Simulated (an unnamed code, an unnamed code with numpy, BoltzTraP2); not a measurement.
# KLaSe2 (invented, started as CuAu-ordered zincblende): electron mobility, acoustic against temperature, fitted and tested on a withheld row

System: KLaSe2 (invented, started as CuAu-ordered zincblende), 1 K, 1 La and 2 Se in the cell, space group P-4m2. Cell as run: a = 4.667, b = 4.667, c = 7.676 Å, angles 90.0, 90.0, 90.0°, 4 atoms. From the study “KLaSe2 (invented, started as CuAu-ordered zincblende): polar coupling, polarons and model mobilities”.

Method: DFT PBEsol, scalar-relativistic, plane waves, PAW (unnamed code). Settings shared by all rows: cutoff 420 eV. The relaxation-time mobilities include in-scattering, computed again from the inputs after a first pass without it. The continuum model cannot tell whether a carrier traps itself on a few atoms, as holes do in many halides and oxides. Two models stand side by side: the polaron model dresses the carrier and counts polar modes alone, while the relaxation-time model keeps the bare mass and adds acoustic and impurity scattering, so their mobilities need not agree. Hellwarth's formula also reads low where kT is well under the phonon energy, by about 3kT/2ħω. These are closed-form models on parabolic, isotropic bands, good for trends.

Models at n = N_ionised = 1e16 cm^-3; no intervalley or optical deformation scattering.

Computed values, one withheld:

```csv
temperature (K),"electron mobility, acoustic (cm²/Vs)"
100,46100
150,25100
200,?
300,8870
400,5760
500,4120
700,2490
```

Q: What electron mobility, acoustic should the row at temperature = 200 K hold? Fit a suitable law to the other rows.

**Law.** Phonon-limited mobilities often follow a power of the temperature over a limited range, a straight line of ln μ against ln T. Only rows from 200 K up are used. In symbols, ln μ = c0 + c1 ln T, with electron mobility, acoustic in cm²/Vs.

**Fit.** Least squares on 4 rows: the means are 6.11525 for ln T and 8.47317 for ln μ; the sums about the means are Sxx = 0.384441 and Sxy = -0.576463. So c1 = Sxy/Sxx = -1.4995 and c0 = 8.47317 − c1 × 6.11525 = 17.643.

```csv
temperature (K),ln T,ln μ,computed,fit,computed − fit
300,5.7038,9.0904,8870,8867.5,2.5
400,5.9915,8.6587,5760,5760.3,-0.3
500,6.2146,8.3236,4120,4122.5,-2.5
700,6.5511,7.8200,2490,2489.0,1.0
```

The exponent is c1 = -1.5, so μ goes as T^-1.5 over this range. This recovers the T^(−3/2) law that the deformation-potential formula has built in.

**Prediction.** At temperature = 200 K, ln T = 5.2983, the fit gives ln μ = 9.6982, so the law predicts 16288.2 cm²/Vs. The computed value is 16300 cm²/Vs, 11.8 above the prediction (0.1 % of it). The row lies beyond the fitted rows, so this is an extrapolation.

Wall times in the study that this comes from, which may hold more runs than are used here (PBEsol, KLaSe2, 4 atoms), all on 2 threads of AMD EPYC 9R45 (Zen 5), shared host:

| program | run | k-mesh | cutoff | dense mesh | runs | wall time |
| --- | --- | --- | --- | --- | --- | --- |
| unnamed code | SCF | 4×4×4 | 420 eV | – | 1 | 2.3 s |
| unnamed code | cell relaxation | 4×4×4 | 420 eV | – | 1 | 14 s |
| unnamed code | cell relaxation | 6×6×4 | 420 eV | – | 2 | 5.1 to 15 s each |
| unnamed code | SCF | 6×6×4 | 420 eV | – | 1 | 2.1 s |
| unnamed code | SCF, dense-mesh levels and bands, from a saved state | 6×6×4 | 420 eV | 12×12×8 | 1 | 10 s |
| unnamed code | SCF and states at listed k-points, from a saved state | 6×6×4 | 420 eV | – | 3 | 2.7 to 12 s each |
| BoltzTraP2 | BoltzTraP2 interpolation and integration | – | – | 12×12×8 | 1 | 2.9 s |
| unnamed code | relaxation of atoms and states at listed k-points | 6×6×4 | 420 eV | – | 6 | 7.2 to 14 s each |
| unnamed code | relaxation of atoms | 6×6×4 | 420 eV | – | 1 | 8.7 s |
| unnamed code | DFPT phonons | 6×6×4 | 420 eV | – | 1 | 76 s |

[Launcher and loader lines and one remark on files are left out of these logs.]

[Logs are printed without paths, hosts, clocks, repeated set-up lines and the standing remarks that a program may print on its own settings, such as how far it seeks lower states.]

[Hosts, paths, dates, database ids (printed as entryN), source tags and the programs' standing remarks are cut or masked in the printed files.]
